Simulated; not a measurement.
BN (honeycomb monolayer), computed twice by G0W0.

The cell holds 2 atoms: 1 B and 1 N. Cell: a = 2.512 Å, b = 2.512 Å, c = 23.200 Å, α = 90.0°, β = 90.0°, γ = 120.0°. Vacuum lies along c.

```xyz
2
Lattice="2.5120 0.0000 0.0000 -1.2560 2.1754 0.0000 0.0000 0.0000 23.2000" Properties=species:S:1:pos:R:3
B     0.0000    1.4503   11.6000
N     1.2560    0.7251   11.6000
```

The structure was relaxed with PBE. The runs that relaxed it are not among those shown. PAW set soft_2, made with PBE.

The first (start PBE, 3×3×1 mesh, 154 empty bands, screening to 66 eV; 1 × NVIDIA H100 80GB HBM3 (shared by 6 runs) with 3 threads of AMD EPYC 7R13 (Zen 3), shared host) gave, on its mesh: starting gap 4.62 eV, G0W0 gap 5.97 eV, mean of 1 + 4πα/V (set by the cell height) 1.45, 6.4 s.

Q: The second changes mesh from 3×3×1 to 12×12×1. What does it give?

It gave: starting gap 4.67 eV, G0W0 gap 6.31 eV, mean of 1 + 4πα/V (set by the cell height) 1.38, 34 s. The G0W0 gap moves by +0.35 eV, +0.05 eV from the start and +0.30 eV from the correction.

Limits: not at the basis limit; coarse mesh for a sheet.

[Paths, hosts, dates, memory and timing lines, banners, echoed tables and standing remarks are left out of the program output.]

[Logs are printed without paths, hosts, clocks, repeated set-up lines and the standing remarks that a program may print on its own settings, such as how far it seeks lower states.]

[Runs of the session that timed out or met a known fault of the program may be left out.]

[Cells called generated may have been cut or substituted from an entry of the Crystallography Open Database or the Materials Project.]

[Hosts, paths, dates, database ids (printed as entryN), source tags and the programs' standing remarks are cut or masked in the printed files.]
